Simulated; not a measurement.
```json
{"subject": "Simulated STM of Rh(331)", "lattice_ang": [[2.687, -0.0, 0.0], [-1.3435, 5.8562, 0.0], [0.0, 0.0, 25.7178]], "atoms": [["Rh", 0.0526, 0.1053, 0.3305], ["Rh", 0.7368, 0.4737, 0.3644], ["Rh", 0.4211, 0.8421, 0.3983], ["Rh", 0.1075, 0.2144, 0.4315], ["Rh", 0.7925, 0.5849, 0.4667], ["Rh", 0.4754, 0.9507, 0.5006], ["Rh", 0.1574, 0.3147, 0.5339], ["Rh", 0.8428, 0.6858, 0.5684], ["Rh", 0.5307, 0.0611, 0.6045], ["Rh", 0.2129, 0.4253, 0.6361], ["Rh", 0.8946, 0.7886, 0.6673]], "method": "plane-wave DFT, PBE, built-in PAW; Tersoff-Hamann images (and 1 further level or step)", "program": "unnamed code", "settings_of_one_run": "cutoff 420 eV, 22×10×1 k-mesh, Fermi-Dirac occupations, smearing width 0.05 eV, surface Rh(331), biases (-0.1, -0.5, -1, 0.1, 0.5, 1) V, heights (3, 4.5) Å", "cost": "4 runs, 14 min in all on 4 threads of Arm Neoverse V1, shared host (the runs of this entry)", "notes": "The program’s warnings: xc potential rough in thin density. Windows of 0.1 eV or less hold few states of the mesh, so their images are sensitive to sampling. The in-plane cell was held at the value typed in, not relaxed. Spin-orbit coupling is left out, which matters for the bands of elements this heavy.", "results": {"work_function": "4.78 eV", "filled_states_sample_bias_minus_0p1_v_setpoint_the_mean_density_at_3_a": "corrugation 0.89 Å, highest over Rh", "filled_states_sample_bias_minus_0p1_v_setpoint_the_mean_density_at_4p5_a": "corrugation 0.63 Å, highest over Rh", "filled_states_sample_bias_minus_0p5_v_setpoint_the_mean_density_at_3_a": "corrugation 0.83 Å, highest over Rh", "filled_states_sample_bias_minus_0p5_v_setpoint_the_mean_density_at_4p5_a": "corrugation 0.53 Å, highest over Rh", "filled_states_sample_bias_minus_1_v_setpoint_the_mean_density_at_3_a": "corrugation 0.76 Å, highest over Rh", "filled_states_sample_bias_minus_1_v_setpoint_the_mean_density_at_4p5_a": "corrugation 0.46 Å, highest over Rh", "empty_states_sample_bias_plus_0p1_v_setpoint_the_mean_density_at_3_a": "corrugation 0.78 Å, highest over Rh", "empty_states_sample_bias_plus_0p1_v_setpoint_the_mean_density_at_4p5_a": "corrugation 0.41 Å, highest over Rh", "empty_states_sample_bias_plus_0p5_v_setpoint_the_mean_density_at_3_a": "corrugation 0.95 Å, highest over Rh", "empty_states_sample_bias_plus_0p5_v_setpoint_the_mean_density_at_4p5_a": "corrugation 0.58 Å, highest over Rh", "empty_states_sample_bias_plus_1_v_setpoint_the_mean_density_at_3_a": "corrugation 0.91 Å, highest over Rh", "empty_states_sample_bias_plus_1_v_setpoint_the_mean_density_at_4p5_a": "corrugation 0.51 Å, highest over Rh"}}
```

[Logs are printed without paths, hosts, clocks, repeated set-up lines and the standing remarks that a program may print on its own settings, such as how far it seeks lower states.]

[Hosts, paths, dates, database ids (printed as entryN), source tags and the programs' standing remarks are cut or masked in the printed files.]
